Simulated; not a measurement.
# Charge state +2 of Si_i (6-fold void) in SiC (F-43m), part 2 of 2

Aim: the structure, spin and electronic states of Si_i (6-fold void) in SiC (F-43m) with charge +2. The model is a cell of 54 host atoms with 1 Si put in.

Plane-wave PAW DFT, r2SCAN; relaxation and single points of a defect supercell at fixed charge in a uniform background.

So far. Step 2 (Relaxing the atoms, r2SCAN): Among the atoms that came to bonding distance: Si1–Si55 2.38 Å (from 2.83); C2–Si55 1.84 Å (from 2.83); Si7–Si55 2.36 Å (from 2.83).

## 3. Single point on the relaxed structure

Level of this step: plane-wave PAW DFT, r2SCAN; single point of a charged defect supercell on the structure relaxed with r2SCAN.

This run also reports how far each state near the gap is spread.

The input, qp2.point/input.yaml:

```yaml
crystal:
  checkpoint: "../qp2.relax.run"
  host: checkpoint
total_charge: 2
basis:
  ecutwfc: 500
  xc_grid: 2
hamiltonian:
  xc: r2scan
kpoints:
  mp_grid: { grid: [2, 2, 2], shift: [0.5, 0.5, 0.5] }
scf:
  occupations: { method: fixed }
  max_iter: 80
output:
  forces: true
  eigenvalues: true
  charged_corrections:
    epsilon: 7.01
    static_epsilon: 10.34
    defect_position: [0.208333, 0.208333, 0.708333]
  eigenstates: { localisation: true }
  populations: true
checkpoint:
  read: "../qp2.relax.run"
  write: "../qp2.point.run"
  compress: false
  write_wavefunctions: false
  write_every: 100000
```

Started as:

```console
$ dft run input.yaml --threads 4 --pin off --max-ram 7536MiB --backend cpu --events-out ev --progress --plain --runs-dir out
```

Numbers of over 12 decimals in the logs are rounded to 6 here.

The program printed:

```text
[...]
Warning: at least one further symmetry operation maps every atom of the structure, as the run holds it, onto an atom to within 2.29e-5 (fractional), and is not used: no operation is sought that the atoms, as the run holds them, miss by more than 2.00e-5, [...]
crystal.checkpoint: the structure is that of <dir>, a `relax` run, at its step 12: its result, under r2scan at a charge of 2 e; 55 atoms read, 0 with a starting moment; crystal.structure_sha256 for this input is
[...]
Crystal: 55 atoms, lattice volume = 558.130 Å³
Basis set: ecut = 500 eV, 14163 PW (Γ), exchange–correlation on 144×144×144 points (8 copies of the dense FFT grid, shifted against one another)
Bands: 164, of which v1, the nominal top of the filled ones, is band 109 counted from 1 (108 counted from 0)
Symmetry: 1 space group operations
[...]
k-points: 4 of 8 (time reversal used)
[...]
SCF iter   1: F=—  HF=-24719.526611 eV  |F-HF|=—  |Δ(HF+E_count)|=         —  Δρ=1.25e-6  dr2=6.89e-9  dr2_τ=1.80e-10  ethr=1.00e-11  ⟨swp⟩=3.0  Hψ=1532  notcnv=0
[...]
SCF iter   2: F=-24719.526611 eV  HF=-24719.526611 eV  |F-HF|=1.39e-9  |Δ(HF+E_count)|=   2.39e-9  Δρ=7.85e-7  dr2=2.75e-9  dr2_τ=4.46e-11  ethr=3.16e-12  ⟨swp⟩=2.0  Hψ=1108  notcnv=0
SCF 1 converged in 2 iterations: F = -24719.526611 eV  dr2 = 2.75e-9
[...]
SCF converged after 2 iterations
Free energy (F): -24719.526611 eV
[...]
Internal energy: -24719.526611 eV  (E = F + TS)
E sigma→0 (E₀):  -24719.526611 eV
Fermi energy:    12.010670 eV
[...]
--- Forces (eV/Å), atoms counted from 1 ---
  atom   1  Si    -0.00008660     0.00010113     0.00083405
  atom   2  C      0.00154253     0.00170550     0.00032817
  [... 3 atoms left out ...]
  atom   6  C      0.00096904     0.00097905    -0.00320155
  [... 3 atoms left out ...]
  atom  10  C      0.00014779     0.00077225     0.00056234
  atom  11  Si    -0.00105193     0.00078851     0.00319327
  atom  12  C      0.00518456     0.00140649     0.00169773
  [... 10 atoms left out ...]
  atom  23  Si     0.00068999    -0.00080232     0.00280152
  atom  24  C      0.00192318     0.00525337     0.00186411
  [... 2 atoms left out ...]
  atom  27  Si     0.00211646     0.00199364     0.00038796
  [... 1 atom left out ...]
  atom  29  Si    -0.00263065    -0.00197587    -0.00387332
  [... 25 atoms left out ...]
  atom  55  Si    -0.00797733    -0.00610319     0.00307433
  max |Σ_I F_I| component: 6.61e-3 eV/Å
--- Charged-cell corrections in eV (Makov–Payne, q = +2.000 e, ε = 7.010 of the electrons, 10.340 with the ions) ---
[...]
E_corr1          = +1.441202  (monopole, q²α_M/2εL)
  F Makov-Payne    = n/a  (the rows are of the electrons' constant alone; dft place-levels tells what screens the charge)
[...]
--- Band table (eV) ---
[...]
[... further k-points left out ...]
--- Löwdin populations: 55 sites ---
  site symbol       q [e]
     0     Si      2.8638
     1      C      4.9708
  [... 3 atoms left out ...]
     5      C      4.9838
  [... 3 atoms left out ...]
     9      C      5.0144
    10     Si      2.8638
    11      C      4.9710
  [... 10 atoms left out ...]
    22     Si      2.8638
    23      C      4.9710
  [... 2 atoms left out ...]
    26     Si      2.8569
  [... 1 atom left out ...]
    28     Si      2.8534
  [... 25 atoms left out ...]
    54     Si      2.7892
  spilling = 0.012133 (of n_electrons = 218.000000)
```

Wall time 18 s (4 threads of Arm Neoverse V2, shared host); peak memory 2.4 GiB; 71 s of CPU time.

From eigenstates.tsv, first k-point; energies on the run's zero. The participation number counts the atoms that a state is spread over, of 55; bands count from 0.

| spin | band | energy (eV) | occupation | participation | largest share on | share |
| --- | --- | --- | --- | --- | --- | --- |
| both | 103 | 8.867 | 2.00 | 28.6 | C52 | 0.09 |
| both | 104 | 8.942 | 2.00 | 37.8 | C52 | 0.06 |
| both | 105 | 8.942 | 2.00 | 37.8 | C52 | 0.06 |
| both | 106 | 9.479 | 2.00 | 32.6 | C50 | 0.07 |
| both | 107 | 9.479 | 2.00 | 32.6 | C34 | 0.07 |
| both | 108 | 12.011 | 2.00 | 32.3 | Si55 | 0.08 |
| both | 109 | 12.178 | 0.00 | 43.8 | Si55 | 0.05 |
| both | 110 | 12.179 | 0.00 | 43.8 | Si55 | 0.05 |
| both | 111 | 12.702 | 0.00 | 35.8 | Si55 | 0.08 |
| both | 112 | 12.984 | 0.00 | 43.8 | Si41 | 0.04 |
| both | 113 | 12.984 | 0.00 | 43.8 | Si3 | 0.04 |

Under r2SCAN at the first k-point of a 2×2×2 shifted mesh, the highest filled state is spread over 32 of 55 atoms, and the lowest empty one, 0.17 eV above it, is spread over 44 of 55 atoms.

Löwdin populations of the atoms near the centre, and their excess over far atoms of the same element, which can also hold differences between inequivalent host sites (the log counts sites from 0):

| atom | distance from the centre (Å) | electrons | excess |
| --- | --- | --- | --- |
| Si55 | 0.93 | 2.789 | -0.081 |
| C6 | 1.75 | 4.984 | -0.028 |
| C12 | 1.76 | 4.971 | -0.041 |
| C24 | 1.77 | 4.971 | -0.041 |
| Si29 | 1.98 | 2.853 | -0.017 |
| Si11 | 1.99 | 2.864 | -0.007 |
| Si23 | 1.99 | 2.864 | -0.007 |
| C2 | 2.77 | 4.971 | -0.041 |

## 4. Summary of results

```yaml
charge: +2
total_moment: none, the run has no spin polarisation
energy_gained_in_the_first_finished_relaxation_of_this_state_as_set_up: 10.45 eV, from the start as set up
largest_displacement_from_the_places_given_at_the_start: 0.93 Å
neighbours_of_si55: C 1.83, C 1.84, C 1.84, C 1.84, Si 2.36, Si 2.36, Si 2.36, Si 2.38, Si 2.38, Si 2.38 Å
highest_filled_state_at_the_first_k_point: spread over 32 of 55 atoms
lowest_empty_state_at_the_first_k_point: 0.17 eV above it, spread over 44 of 55 atoms
```

In words: At charge +2 the cell relaxes by 10.45 eV from its start (a figure that depends in part on that start) in its first finished relaxation; after the last one (r2SCAN) atoms stand up to 0.93 Å from the places given at the start; at the first k-point the highest filled state is spread over 32 of 55 atoms and the lowest empty one lies 0.17 eV above it. The energy fell by 10.452 eV from the randomly displaced start; against the sites as typed, Si55 ends farthest off, by 0.93 Å, once the mean shift is taken out. Si55 ends 0.93 Å from where it was put, so the defect's name tells the start alone. Limits: r2SCAN makes the gap too small and tends to spread out bound carriers.

[Logs are printed without paths, hosts, clocks, repeated set-up lines and the standing remarks that a program may print on its own settings, such as how far it seeks lower states.]

[Hosts, paths, dates, database ids (printed as entryN), source tags and the programs' standing remarks are cut or masked in the printed files.]

[A defect's name tells the site on which it was built; relaxed atoms can leave that site.]

[For some hosts the program warned that the k-mesh of the response run may be too coarse for force constants and the static dielectric constant; such warnings are not shown here.]
